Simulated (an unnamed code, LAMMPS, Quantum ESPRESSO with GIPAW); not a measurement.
# A simulated 17O 3Q-MAS spectrum of Si7B2Li2O18

The model is a borosilicate glass of 29 atoms, Si7B2Li2O18, relaxed by DFT; shifts by GIPAW (PBE, against liquid water), field gradients by PAW. The triple-quantum MAS spectrum is simulated at 11.7 T (67.6 MHz, spin 5/2), sheared, with both axes in ppm so that δ_F1 = δ_iso − (10/17) δ_QIS and the centre of gravity δ_F2 = δ_iso + δ_QIS.

```
ridge  atoms  δ_F1 (ppm)  δ_F2 (ppm)
    1      1      102.31       25.59
    2      1      100.71       -2.25
    3      1      100.45       20.07
    4      1       95.98       68.54
    5      1       94.66       29.07
    6      1       94.62       20.00
    7      1       79.70        4.35
    8      1       77.41       -5.54
    9      1       76.25      -19.26
   10      1       75.63        0.24
   11      1       74.59        3.85
   12      1       73.77       -2.76
   13      1       72.48       -0.34
   14      1       71.85      -18.95
   15      1       71.00        1.97
   16      1       69.16       -9.27
   17      1       66.11       -5.36
   18      1       49.45       31.00
```

**Question.** Find δ_iso and P_Q for each ridge.

δ_iso = (17 δ_F1 + 10 δ_F2) / 27 and δ_QIS = (17/27)(δ_F2 − δ_F1) = −6000 (P_Q/ν0)² ppm, with P_Q = |C_Q| (1 + η²/3)^½.

```
ridge  δ_iso (ppm)  P_Q (MHz)  surroundings in the model  mean bond (Å)  bridge angle (°)
    1         73.9       6.06            bridging B-O-Si          1.511               136
    2         62.6       7.02            bridging B-O-Si          1.502               137
    3         70.7       6.20            bridging B-O-Si          1.526               136
    4         85.8       3.63           non-bridging B-O          1.329                 -
    5         70.4       5.61            bridging B-O-Si          1.521               122
    6         67.0       5.98            bridging B-O-Si          1.523               130
    7         51.8       6.01           bridging Si-O-Si          1.652               134
    8         46.7       6.30           bridging Si-O-Si          1.628               150
    9         40.9       6.76           bridging Si-O-Si          1.616               178
   10         47.7       6.01           bridging Si-O-Si          1.625               145
   11         48.4       5.82           bridging Si-O-Si          1.653               124
   12         45.4       6.05           bridging Si-O-Si          1.636               139
   13         45.5       5.91           bridging Si-O-Si          1.625               141
   14         38.2       6.59           bridging Si-O-Si          1.624               160
   15         45.4       5.75           bridging Si-O-Si          1.636               126
   16         40.1       6.13           bridging Si-O-Si          1.640               139
   17         39.6       5.85           bridging Si-O-Si          1.636               127
   18         42.6       2.97          non-bridging Si-O          1.582                 -
```

The last columns come from the model and can't be read from the spectrum alone. By surroundings the 17O shifts are non-bridging B-O: 85.8; bridging B-O-Si: 62.6 to 73.9; bridging Si-O-Si: 38.2 to 51.8; non-bridging Si-O: 42.6 ppm. The shares of structural units belong to this one small cell, cooled at 100 K/ps, and are not those of a real glass. In tests on four oxide crystals this set-up gave field gradients 4 to 9 % above those of a second PAW code at oxygen, and 6 % below at Al in corundum. The k mesh (2×2×2, shifted) is coarse and was not converged for this cell. The reference line of 17O has a scatter of 5.0 ppm.

Wall times in the study that this comes from, which may hold more runs than are used here (PBE, Li2Si7B2O18, 29 atoms, k-mesh 2×2×2), on shared hosts:

| program | run | cutoff | hardware | wall time |
| --- | --- | --- | --- | --- |
| unnamed code | SCF and fields at the nuclei | 420 eV | 4 threads of Arm Neoverse V1 | 11 s |

Each time is that of one step. Some steps read the files of earlier runs, which need not all be listed here.

[Logs are printed without paths, hosts, clocks, repeated set-up lines and the standing remarks that a program may print on its own settings, such as how far it seeks lower states.]

[Hosts, paths, dates, database ids (printed as entryN), source tags and the programs' standing remarks are cut or masked in the printed files.]

[Where a shifted k mesh is named, it is that of the shielding runs; field gradients and relaxations by the unnamed code can have run on the unshifted mesh.]

[This study's Quantum ESPRESSO runs used a patched development version (8.0dev).]
